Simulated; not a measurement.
## SnO (model cell, started as zinc blende), mode at q = (0, -0.5, -0.5) of 258.8i cm⁻¹, pattern of space group no. 115: energy from the parent against largest atomic shift, fitted and tested on a withheld row

System: SnO (model cell, started as zinc blende), mode at q = (0, -0.5, -0.5) of 258.8i cm⁻¹, pattern of space group no. 115, 2 Sn and 2 O in the cell. Cell as run: a = 3.764, b = 3.764, c = 5.323 Å, angles 90.0, 90.0, 90.0°, 4 atoms. From the study “What SnO (model cell, started as zinc blende) distorts into”.

Method: DFT LDA, scalar-relativistic, plane waves, PAW. Settings shared by all rows: cutoff 420 eV, Methfessel-Paxton occupations, smearing width 0.15 eV. Each path keeps the symmetry of its pattern, so a lower phase may lie along a pattern not tried. Spin-orbit coupling is left out, which can matter for the heavy elements here. A phonon run warned that its eigensolver left some bands unconverged in a pass. The starting cell was built on a prototype and not taken from a measurement, so the phase need not exist.

The table, with one value held back:

| largest atomic shift (Å) | energy from the parent (meV/atom) |
| --- | --- |
| 0 | 0.00 |
| 0.04 | -0.96 |
| 0.08 | -2.66 |
| 0.14 | ? |
| 0.22 | 1.04 |
| 0.32 | 14.40 |

Choose a law, fit it, and give the withheld energy from the parent (largest atomic shift = 0.14 Å).

**Law.** Measured from the parent, where it is zero, the energy is expanded in even powers of the amplitude, as for a mode whose two signs are alike. In symbols, E = c2 u² + c4 u⁴ + c6 u⁶, with energy from the parent in meV/atom.

**Fit.** Least squares on 4 rows gives c2 = -518.243, c4 = 15380.4 and c6 = -87365.2.

| largest atomic shift (Å) | computed | fit | computed − fit |
| --- | --- | --- | --- |
| 0.04 | -0.96 | -0.790 | -0.170 |
| 0.08 | -2.66 | -2.710 | 0.050 |
| 0.22 | 1.04 | 1.041 | -0.001 |
| 0.32 | 14.40 | 14.399 | 0.001 |

The quadratic term is negative, so the parent is unstable along this mode; the fit's minimum lies at u = 0.143 Å, 4.91 meV/atom down.

**Prediction.** At largest atomic shift = 0.14 Å the law predicts -4.907 meV/atom. The computed value is -3.55 meV/atom, 1.357 above the prediction (27.7 % of it). The row lies between fitted rows, so this is an interpolation.

So the prediction fails: the law follows the fitted rows but not this one.

Measured cost of this study's runs, whether or not they are used above (LDA, SnO, cutoff 420 eV), all on 4 threads of Arm Neoverse V2, shared host:

| run | atoms | k-mesh | q-mesh | runs | wall time |
| --- | --- | --- | --- | --- | --- |
| SCF | 2 | 6×6×6 | – | 1 | 0.42 s |
| cell relaxation | 2 | 12×12×12 | – | 2 | 2.4 to 6.8 s each |
| DFPT phonons | 2 | 12×12×12 | – | 1 | 7.5 s |
| DFPT phonons | 2 | 12×12×12 | 4×4×4 | 1 | 3.2 min |
| SCF | 4 | 10×10×8 | – | 7 | 3.7 to 4.6 s each |

[Hosts, paths, dates, database ids (printed as entryN), source tags and the programs' standing remarks are cut or masked in the printed files.]
